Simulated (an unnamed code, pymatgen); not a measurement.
**Indexing a powder pattern**

The list is the powder pattern of one crystalline phase, taken with Cu Kα1 X-rays, λ = 1.54056 Å. It contains Mn, Si and Mg. Its calculated density is 3.85 g/cm³.

Calculated pattern (pymatgen): kinematic powder X-ray diffraction, neutral independent atoms without anomalous dispersion, Lorentz-polarisation factor of an unpolarised beam without monochromator, isotropic B of 1.19 Å² (Mn), 1.51 Å² (Si) and 1.31 Å² (Mg). In this Laue class inequivalent planes fall at the same angle; a line is named by one strong member, which may differ between radiations. Listed are all lines between 0° and 70°.

| 2θ (°) | d (Å) | I |
| --- | --- | --- |
| 14.302 | 6.1876 | 48.6 |
| 26.275 | 3.3890 | 48.7 |
| 28.834 | 3.0938 | 11.7 |
| 30.039 | 2.9723 | 88.5 |
| 39.403 | 2.2849 | 100.0 |
| 43.858 | 2.0625 | 19.6 |
| 46.367 | 1.9566 | 91.7 |
| 48.773 | 1.8656 | 9.4 |
| 51.849 | 1.7619 | 28.6 |
| 54.076 | 1.6945 | 4.8 |
| 55.524 | 1.6537 | 8.0 |
| 56.240 | 1.6343 | 11.5 |
| 59.729 | 1.5469 | 0.1 |
| 62.436 | 1.4862 | 19.7 |
| 65.727 | 1.4195 | 27.1 |
| 66.373 | 1.4072 | 4.1 |

Find the lattice, the cell and the symmetry.

The lines index on hexagonal axes, where 1/d² = 4(h² + hk + k²)/(3a²) + l²/c². Least squares over the listed lines gives 4/(3a²) = 0.087069 and 1/c² = 0.026119 Å⁻².

```
2θ (°)  1/d² obs  hkl  1/d² calc
14.302   0.02612  001    0.02612
26.275   0.08707  100    0.08707
28.834   0.10448  002    0.10447
30.039   0.11319  101    0.11319
39.403   0.19155  012    0.19154
43.858   0.23506  003    0.23507
46.367   0.26121  110    0.26121
48.773   0.28732  111    0.28733
51.849   0.32213  013    0.32214
54.076   0.34828  200    0.34828
55.524   0.36568  112    0.36568
56.240   0.37440  021    0.37439
59.729   0.41790  004    0.41790
62.436   0.45275  202    0.45275
65.727   0.49628  113    0.49627
66.373   0.50496  104    0.50497
```

Cell: a = 3.9132 Å, c = 6.1876 Å; volume 82.1 Å³.

In the true structure no condition holds for general hkl: the lattice is primitive. The space group sets no further condition on zones or rows. Absences alone leave P3, P-3, P312, P321, P3m1, P31m, P-31m, P-3m1, P6, P-6, P6/m, P622, P6mm, P-6m2, P-62m and P6/mmm; intensities must choose among them.

The cell's mass is ρV/1.6605 = 190 u, which 1 × MgMn2Si2 (190.35 u each) matches.

The structure behind the pattern is MgMn2Si2 in P-3m1 (no. 164):

```
site  atom    x    y       z
  2d    Mn  2/3  1/3  0.3562
  2d    Si  2/3  1/3  0.7371
  1a    Mg    0    0       0
```

A made-up structure: cell and coordinates come from a PBE relaxation of a made-up starting structure.

Wall times of the underlying runs (MgMn2Si2), all on 4 threads of Arm Neoverse V2, shared host:

| program | run | level | atoms | k-mesh | cutoff | wall time |
| --- | --- | --- | --- | --- | --- | --- |
| pymatgen | X-ray powder pattern | – | – | – | – | 1.4 s |
| unnamed code | cell relaxation | PBE, spin-polarised | 5 | 8×8×4 | 420 eV | 23 s |

[Logs are printed without paths, hosts, clocks, repeated set-up lines and the standing remarks that a program may print on its own settings, such as how far it seeks lower states.]

[A formula made up here can match a known compound.]
